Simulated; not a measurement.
# Bands, cutoff and cost in G0W0 for SnS2/SnS2 (1T bilayer)

Wanted: a G0W0 gap for SnS2/SnS2 (1T bilayer) that is converged in bands and cutoff, or an estimate of the limit.

Calculated with an electronic-structure code; G0W0 on LDA, plane waves, PAW; PAW set soft_1.

## Step 1: Set-up

The cell holds 6 atoms: 2 Sn and 4 S. Cell: a = 3.627 Å, b = 3.627 Å, c = 40.500 Å, α = 90.0°, β = 90.0°, γ = 120.0°. Regions: layer 1 (SnS2), 3 atoms (1 Sn and 2 S); layer 2 (SnS2), 3 atoms (1 Sn and 2 S). Vacuum lies along c.

Coordinates:

```cif
data_structure
_symmetry_space_group_name_H-M 'P 1'
_symmetry_Int_Tables_number 1
_cell_length_a 3.6265
_cell_length_b 3.6265
_cell_length_c 40.5000
_cell_angle_alpha 90.000
_cell_angle_beta 90.000
_cell_angle_gamma 120.000
_cell_volume 461.29
loop_
_atom_site_label
_atom_site_type_symbol
_atom_site_fract_x
_atom_site_fract_y
_atom_site_fract_z
_atom_site_occupancy
Sn1 Sn 0.00000 0.00000 0.42946 1
S2 S 0.33333 0.66667 0.46573 1
S3 S 0.66667 0.33333 0.39338 1
Sn4 Sn 0.66667 0.33333 0.57048 1
S5 S 0.33333 0.66667 0.60662 1
S6 S 0.00000 0.00000 0.53424 1
```

The structure was relaxed with LDA. The runs that relaxed it are not among those shown. The Coulomb interaction is cut off across the vacuum.

## Step 2: 274 empty bands, screening to 41 eV

G0W0 replaces the xc potential by the self-energy, built once from these orbitals. Only a window of levels is corrected, while the sums run over the empty bands that the input names. This step takes PAW set soft_1 files.

File input.yaml:

```yaml
crystal:
  lattice:
    - [3.6265353099, 0.0, 0.0]
    - [-1.813267655, 3.1406717061, 0.0]
    - [0.0, 0.0, 40.5]
  atoms:
    - { symbol: Sn, position: [0.0, 0.0, 0.4294629998] }
    - { symbol: S, position: [0.3333333333, 0.6666666667, 0.4657280877] }
    - { symbol: S, position: [0.6666666667, 0.3333333333, 0.393378664] }
    - { symbol: Sn, position: [0.6666666667, 0.3333333333, 0.5704848011] }
    - { symbol: S, position: [0.3333333333, 0.6666666667, 0.606621336] }
    - { symbol: S, position: [0.0, 0.0, 0.5342433797] }
  periodic: [true, true, false]
kpoints:
  mp_grid: { grid: [6, 6, 1] }
hamiltonian:
  xc: lda
  pseudopotentials: { kind: paw, paw: { folder: soft_1 }, xc_functional: pbe }
scf:
  occupations: { method: fixed }
gw:
  n_empty_bands: 274
  ecut_chi: 41
  qp_bands: [v2, c2]
  qp_kpoints: band_edges
  screening: { model: contour_deformation }
```

Launch:

```console
$ dft run input.yaml --threads 4 --pin off --max-ram 17510MiB --backend cpu --events-out ev --progress --plain --runs-dir out
```

Numbers of over 12 decimals in the logs are rounded to 6 here.

The log of the run:

```text
Engine: dft, aarch64-unknown-linux-gnu
Pseudopotentials: kind: paw
Pseudopotential: Sn, paw, valence charge 14, recommended cutoff 420 eV (normal), soft_1/Sn.paw
Pseudopotential: S, paw, valence charge 6, recommended cutoff 420 eV (normal), soft_1/S.paw
Functional definition: SPW92
  exchange = slater_x
  correlation = pw_c
Crystal: 6 atoms, lattice volume = 461.285 Å³
Basis set: ecut = 420 eV, 8871 PW (Γ)
Bands: 32, of which v1, the nominal top of the filled ones, is band 26 counted from 1 (25 counted from 0)
Symmetry: 6 space group operations
Space group: P3m1 (ITA 156), of the structure as read, at distance tolerance 7.7e-5 Å
k-points: 7 of 36 (time reversal used)
Non-local potential: Sn, projectors of the file, l = 0: 2, l = 1: 2, l = 2: 2, l = 3: 1
Non-local potential: S, projectors of the file, l = 0: 2, l = 1: 2, l = 2: 1
PAW form: soft (Blöchl's): semilocal exchange-correlation on the pseudo side does not see the compensation charge
PAW frozen core: Sn, regenerated for the run's functional, and the local potential with it (the file was generated under x = pbe(κ = 0.804, μ = 0.219515), c = pbe(β = 0.066725))
PAW frozen core: S, regenerated for the run's functional, and the local potential with it (the file was generated under x = pbe(κ = 0.804, μ = 0.219515), c = pbe(β = 0.066725))
PAW one-centre angular grid: Sn, 590 points (default); XC on 64 Gauss nodes
PAW one-centre angular grid: S, 110 points (default); XC on 64 Gauss nodes
Initial density: superposition of atomic densities (neutral atoms: chi_scale 0, normalization atom)
Initial wavefunctions: pseudopotential atomic-orbital guess
Functional: x = slater, c = lda
SCF iter   1: F=—  HF=-15240.586813 eV  |F-HF|=—  |Δ(HF+E_count)|=         —  Δρ=2.06e-2  dr2=2.97e0  ethr=3.10e-3  ⟨swp⟩=8.0  Hψ=1258  notcnv=0  defer=28
preconditioner: auto → Resta (q_TF=auto, 1.896 Å⁻¹)  ε∞=1.7  [insulator: Δε(μ)=1.799 eV  Ē_g=15.216 eV  n_scr=24 (ndim 8)  ℏωp=12.5 eV  f_vac=0.694  ε∞_Penn≈1.7  vacuum switching on, ρ_ref=1.7e-2 e/Å³]
SCF iter   2: F=—  HF=-15239.645550 eV  |F-HF|=—  |Δ(HF+E_count)|=   9.41e-1  Δρ=8.18e-3  dr2=2.67e-1  ethr=3.10e-3  ⟨swp⟩=4.4  Hψ=592  notcnv=0  defer=28
SCF iter   3: F=—  HF=-15239.593165 eV  |F-HF|=—  |Δ(HF+E_count)|=   5.24e-2  Δρ=3.85e-3  dr2=6.04e-2  ethr=5.13e-4  ⟨swp⟩=4.0  Hψ=406  notcnv=0  defer=28
SCF iter   4: F=—  HF=-15239.596312 eV  |F-HF|=—  |Δ(HF+E_count)|=   3.15e-3  Δρ=1.87e-3  dr2=1.07e-1  ethr=1.16e-4  ⟨swp⟩=4.6  Hψ=466  notcnv=0  defer=28
SCF iter   5: F=—  HF=-15239.585315 eV  |F-HF|=—  |Δ(HF+E_count)|=   1.10e-2  Δρ=8.45e-4  dr2=1.05e-2  ethr=1.16e-4  ⟨swp⟩=4.0  Hψ=316  notcnv=0  defer=28
SCF iter   6: F=—  HF=-15239.584092 eV  |F-HF|=—  |Δ(HF+E_count)|=   1.22e-3  Δρ=2.28e-4  dr2=7.73e-4  ethr=2.02e-5  ⟨swp⟩=3.3  Hψ=368  notcnv=0  defer=28
SCF iter   7: F=—  HF=-15239.584133 eV  |F-HF|=—  |Δ(HF+E_count)|=   4.06e-5  Δρ=1.15e-4  dr2=5.17e-4  ethr=1.49e-6  ⟨swp⟩=3.7  Hψ=477  notcnv=0  defer=28
SCF iter   8: F=—  HF=-15239.584087 eV  |F-HF|=—  |Δ(HF+E_count)|=   4.63e-5  Δρ=4.77e-5  dr2=1.16e-5  ethr=9.94e-7  ⟨swp⟩=2.4  Hψ=269  notcnv=0  defer=28
SCF iter   9: F=—  HF=-15239.584084 eV  |F-HF|=—  |Δ(HF+E_count)|=   2.45e-6  Δρ=2.01e-5  dr2=2.55e-6  ethr=2.23e-8  ⟨swp⟩=4.0  Hψ=528  notcnv=0  defer=28
SCF iter  10: F=—  HF=-15239.584084 eV  |F-HF|=—  |Δ(HF+E_count)|=   1.47e-7  Δρ=4.13e-6  dr2=1.33e-7  ethr=4.91e-9  ⟨swp⟩=2.6  Hψ=362  notcnv=0  defer=28
SCF iter  11: F=-15239.584084 eV  HF=-15239.584084 eV  |F-HF|=1.56e-8  |Δ(HF+E_count)|=   2.05e-9  Δρ=1.33e-6  dr2=1.94e-8  ethr=1.92e-10  ⟨swp⟩=23.6  Hψ=1602  notcnv=0
SCF 1 converged in 11 iterations: F = -15239.584084 eV  dr2 = 1.94e-8
  greatest PAW one-centre occupation: 0.995 electrons in one spin orbital (limit 2), on the Sn atom at site 0 (counted from 0), in its partial waves of l = 2
NSCF: frozen V_eff on 7 k-points
G₀W₀ screening: q 1/7
[... further progress lines ...]
SCF converged after 11 iterations
Free energy (F): -15239.584084 eV
Harris-Foulkes:  -15239.584084 eV  (|F-HF|=1.56e-8)
Internal energy: -15239.584084 eV  (E = F + TS)
E sigma→0 (E₀):  -15239.584084 eV
Fermi energy:    -6.838836 eV
--- Per-component energies (eV) ---
  E_band       = -928.075312
  E_kinetic    = 764.209274
  E_local      = -144861.024103  (includes V_loc(G=0)·N_el)
  E_nonlocal   = 442.664108
  E_hartree    = 71958.739925
  E_xc         = -601.523724
  E_vxc        = -492.806539  (∫ρ·V_xc dr)
  E_paw        = -10763.026596  (= ΣΔE_a)
  E_vpaw       = -698.586841  (= ΣTr[D̂ρ^β])
  E_aug_tail   = 0.000561  (compensation charges beyond the density's cutoff)
  E_ewald      = 67818.913898
  E_core_change = 1.462573  (= ΣΔE_core)
  E_smearing   = -0.000000  (= −TS)
  E_closure    = -0.000000  (closes the sum)
  Σ components = -15239.584084   (vs F -15239.584084, Δ=0.00e0)
--- Band table (eV; the first three rows and the last of 7) ---
  k-point 0: bands = [... 22 lower, -7.0510, -7.0510, -6.9491, -6.9491, -4.6884, -3.9630, -3.2589, -3.1581, ... 2 higher]
  k-point 1: bands = [... 22 lower, -7.8767, -7.0387, -6.9977, -6.8388, -3.9907, -3.8813, -2.3629, -2.1824, ... 2 higher]
  k-point 2: bands = [... 22 lower, -7.7042, -7.2015, -7.1577, -6.9741, -5.0190, -4.7654, -2.1786, -1.9806, ... 2 higher]
  k-point 6: bands = [... 22 lower, -7.9692, -7.6668, -7.6448, -7.2768, -4.2839, -4.2047, -1.2129, -0.9306, ... 2 higher]
--- G₀W₀: contour deformation, 6 samples at zero and on the imaginary axis and 2 off it, 36 q-points, 274 empty bands' worth ---
  eigenvalues of the whole cell's RPA ε∞ on this k-mesh (on a slab, of 1 + 4πα/V) = 1.2353, 3.3776, 3.3776; static W/v taken at q = 0 is 0.460869
  gw.qp_kpoints: band_edges: 7 of 7 stored k-points solved, in 1 pass; an edge of the gap read off the rows below is read off those points alone
    ik  band        ε_KS         Σx   Σc(E_QP)       V_xc       Z   E_QP_lin       E_QP  E_QP is
     0    25     -6.9491   -18.3949     2.1181   -16.2567  0.7405    -6.9694    -6.9694  root
     0    26     -6.9491   -18.3949     2.1181   -16.2567  0.7405    -6.9694    -6.9694  root
     0    27     -4.6884   -11.7284    -2.9715   -15.8546  0.7796    -3.5068    -3.5337  root
     0    28     -3.9630   -11.9571    -3.1264   -16.3000  0.7681    -2.7055    -2.7464  root
     1    25     -6.9977   -18.2579     2.1802   -16.0415  0.7380    -7.0340    -7.0340  root
     1    26     -6.8388   -18.3495     2.1224   -16.2126  0.7413    -6.8533    -6.8533  root
     1    27     -3.9907   -11.6807    -3.2173   -16.1397  0.7594    -2.7062    -2.7492  root
     1    28     -3.8813   -11.8052    -3.2458   -16.2971  0.7567    -2.5904    -2.6353  root
     2    25     -7.1577   -17.9810     2.4373   -15.4267  0.7338    -7.2750    -7.2746  root
     2    26     -6.9741   -18.3059     2.1770   -16.0849  0.7390    -7.0180    -7.0180  root
     2    27     -5.0190   -10.7995    -2.9582   -14.8902  0.7691    -3.8587    -3.8865  root
     2    28     -4.7654   -10.6801    -3.0852   -14.9099  0.7673    -3.5892    -3.6208  root
     3    25     -7.3187   -18.1386     2.3043   -15.7428  0.7319    -7.4104    -7.4102  root
     3    26     -7.0684   -18.3010     2.2114   -16.0303  0.7375    -7.1278    -7.1277  root
     3    27     -5.5264   -10.7470    -2.7616   -14.5767  0.7716    -4.4364    -4.4583  root
     3    28     -5.2541   -10.8260    -2.8783   -14.8039  0.7698    -4.1296    -4.1545  root
     4    25     -7.3860   -17.8086     2.4481   -15.2266  0.7312    -7.5205    -7.5200  root
     4    26     -6.8694   -18.2343     2.3418   -15.8155  0.7378    -6.9465    -6.9463  root
     4    27     -4.1174   -11.7641    -3.1636   -16.1645  0.7546    -2.8347    -2.8806  root
     4    28     -3.9046   -11.8064    -3.2815   -16.3381  0.7500    -2.6030    -2.6544  root
     5    25     -7.3454   -17.8750     2.4490   -15.2886  0.7295    -7.4833    -7.4828  root
     5    26     -7.1452   -18.0665     2.3926   -15.5645  0.7336    -7.2550    -7.2547  root
     5    27     -4.5683   -11.3760    -2.9902   -15.5365  0.7602    -3.3632    -3.3981  root
     5    28     -4.3950   -11.4135    -3.0965   -15.7020  0.7568    -3.1631    -3.2029  root
     6    25     -7.6448   -17.6920     2.5549   -14.9591  0.7209    -7.8239    -7.8228  root
     6    26     -7.2768   -17.9817     2.4281   -15.4291  0.7308    -7.4016    -7.4012  root
     6    27     -4.2839   -11.0930    -3.1635   -15.4415  0.7568    -3.0580    -3.0988  root
     6    28     -4.2047   -11.3174    -3.2079   -15.7259  0.7540    -2.9589    -3.0041  root
```

Wall time 3 min (4 threads of Arm Neoverse V1, shared host); peak memory 3.1 GiB; 11 min of CPU time.

This step gave:

- bands summed: 300
- plane waves in the screening matrix: 241
- q-points in the mesh: 36
- G0W0 gap on the mesh: 2.395 eV
- k of the valence top: 0, 0.1667, 0
- k of the conduction bottom: 0, -0.5, 0
- starting gap on the mesh: 1.312 eV
- Z at the valence top: 0.7413
- Z at the conduction bottom: 0.7716
- least direct G0W0 gap on the computed points: 2.669 eV

The gap on the mesh goes from 1.31 eV to 2.40 eV, a correction of +1.08 eV. Between the two edge states, bare exchange in place of the xc potential would open the gap by 5.97 eV, and correlation takes back 4.88 eV.

## Step 3: 680 empty bands, screening to 75 eV

Bands and screening cutoff are moved together, since each hides the error of the other.

input.yaml: that of step 2 with these lines changed.

```diff
@@ -20,5 +20,6 @@
   occupations: { method: fixed }
+  convergence: { dr2_threshold: 1.0e-10 }
 gw:
-  n_empty_bands: 274
-  ecut_chi: 41
+  n_empty_bands: 680
+  ecut_chi: 75.0
   qp_bands: [v2, c2]
```

The log of the run:

```text
[...]
Crystal: 6 atoms, lattice volume = 461.285 Å³
Basis set: ecut = 420 eV, 8871 PW (Γ)
Bands: 32, of which v1, the nominal top of the filled ones, is band 26 counted from 1 (25 counted from 0)
Symmetry: 6 space group operations
[...]
k-points: 7 of 36 (time reversal used)
[...]
SCF iter   1: F=—  HF=-15240.586813 eV  |F-HF|=—  |Δ(HF+E_count)|=         —  Δρ=2.06e-2  dr2=2.97e0  ethr=3.10e-3  ⟨swp⟩=8.0  Hψ=1258  notcnv=0  defer=28
[...]
SCF iter  13: F=-15239.584084 eV  HF=-15239.584084 eV  |F-HF|=1.06e-10  |Δ(HF+E_count)|=  2.36e-10  Δρ=1.22e-7  dr2=7.60e-11  ethr=1.00e-12  ⟨swp⟩=22.4  Hψ=1942  notcnv=0
SCF 1 converged in 13 iterations: F = -15239.584084 eV  dr2 = 7.60e-11
[...]
NSCF: frozen V_eff on 7 k-points
G₀W₀ screening: q 1/7
[... further progress lines ...]
SCF converged after 13 iterations
Free energy (F): -15239.584084 eV
[...]
Internal energy: -15239.584084 eV  (E = F + TS)
E sigma→0 (E₀):  -15239.584084 eV
Fermi energy:    -6.838809 eV
[...]
--- Band table (eV; the first three rows and the last of 7) ---
  k-point 0: bands = [... 22 lower, -7.0510, -7.0510, -6.9491, -6.9491, -4.6884, -3.9630, -3.2589, -3.1581, ... 2 higher]
  k-point 1: bands = [... 22 lower, -7.8767, -7.0387, -6.9977, -6.8388, -3.9907, -3.8813, -2.3629, -2.1824, ... 2 higher]
  k-point 2: bands = [... 22 lower, -7.7041, -7.2014, -7.1576, -6.9740, -5.0190, -4.7653, -2.1785, -1.9806, ... 2 higher]
  k-point 6: bands = [... 22 lower, -7.9692, -7.6668, -7.6448, -7.2767, -4.2839, -4.2046, -1.2129, -0.9305, ... 2 higher]
[...]
0    25     -6.9491   -18.3949     1.8242   -16.2567  0.7323    -7.2655    -7.2632  root
     0    26     -6.9491   -18.3949     1.8242   -16.2567  0.7323    -7.2655    -7.2632  root
     0    27     -4.6884   -11.7284    -3.2552   -15.8546  0.7734    -3.8043    -3.8175  root
     0    28     -3.9630   -11.9571    -3.4356   -16.3000  0.7619    -3.0365    -3.0556  root
     1    25     -6.9977   -18.2579     1.8887   -16.0415  0.7300    -7.3280    -7.3255  root
     1    26     -6.8388   -18.3495     1.8218   -16.2126  0.7332    -7.1561    -7.1539  root
     1    27     -3.9907   -11.6807    -3.5452   -16.1396  0.7531    -3.0566    -3.0770  root
     1    28     -3.8813   -11.8052    -3.5760   -16.2971  0.7500    -2.9443    -2.9654  root
[...]
6    25     -7.6448   -17.6920     2.3022   -14.9591  0.7148    -8.0825    -8.0755  root
     6    26     -7.2767   -17.9816     2.1549   -15.4291  0.7241    -7.6787    -7.6743  root
     6    27     -4.2839   -11.0931    -3.4704   -15.4416  0.7508    -3.3870    -3.4058  root
     6    28     -4.2046   -11.3174    -3.5233   -15.7259  0.7479    -3.2961    -3.3194  root
```

Run time: 20 min. Hardware: 4 threads; peak memory 9 GiB; 77 min of CPU time.

This step gave:

| Quantity | Value |
| --- | --- |
| bands summed | 706 |
| plane waves in the screening matrix | 723 |
| q-points in the mesh | 36 |
| G0W0 gap on the mesh | 2.412 eV |
| k of the valence top | 0, 0.1667, 0 |
| k of the conduction bottom | 0, -0.5, 0 |
| starting gap on the mesh | 1.312 eV |
| Z at the valence top | 0.7332 |
| Z at the conduction bottom | 0.7664 |
| least direct G0W0 gap on the computed points | 2.672 eV |

Against the run with 6×6×1 mesh, 274 empty bands, screening to 41 eV, PAW set soft_1 files, the gap moves by +0.017 eV.

## Step 4: Convergence and cost

Times are wall times on 4 threads of Arm Neoverse V1, shared host, good to a factor of about two.

```tsv
mesh	files	frequency	bands summed	cutoff (eV)	start (eV)	G0W0 (eV)	time	host memory (GiB)
6×6×1	PAW set soft_1	contour deformation	300	41	1.312	2.395	3 min	3.1
6×6×1	PAW set soft_1	contour deformation	706	75	1.312	2.412	20 min	9.0
```

The parts of the quasiparticle energy at the two band edges (eV; QP = start + Σx + Σc − Vxc):

```tsv
run	edge	start	Σx	Σc	Vxc	Z	QP
300 bands	valence top	-6.84	-18.35	2.12	-16.21	0.74	-6.85
300 bands	conduction bottom	-5.53	-10.75	-2.76	-14.58	0.77	-4.46
706 bands	valence top	-6.84	-18.35	1.82	-16.21	0.73	-7.15
706 bands	conduction bottom	-5.53	-10.75	-3.04	-14.58	0.77	-4.74
```

## Step 5: Outcome

```yaml
300_bands_41_ev: 2.395 eV
706_bands_75_ev: 2.412 eV
estimated_limit_in_bands_and_cutoff: 2.43 eV
mesh_and_start: 6×6×1, LDA
```

**Reading.** A line in one over the bands through the two rungs gives 2.43 eV, +0.01 eV from the top rung; with two points alone it is an unchecked estimate. The rungs stand 0.03 eV (300 bands) and 0.01 eV (706 bands) from it. From 300 to 706 bands the gap moves by +0.02 eV while the time grows 6.6-fold. Σc changes by −0.30 eV at the valence top and −0.28 eV at the conduction bottom, so the levels themselves move more than the gap between them. The mesh in the plane is coarse for a sheet; gap and any exciton binding can still move on denser ones. The many-body steps are scalar-relativistic: spin-orbit coupling is not in them.

[Paths, hosts, dates, memory and timing lines, banners, echoed tables and standing remarks are left out of the program output.]

[Logs are printed without paths, hosts, clocks, repeated set-up lines and the standing remarks that a program may print on its own settings, such as how far it seeks lower states.]

[Runs of the session that timed out or met a known fault of the program may be left out.]

[Cells called generated may have been cut or substituted from an entry of the Crystallography Open Database or the Materials Project.]

[Hosts, paths, dates, database ids (printed as entryN), source tags and the programs' standing remarks are cut or masked in the printed files.]
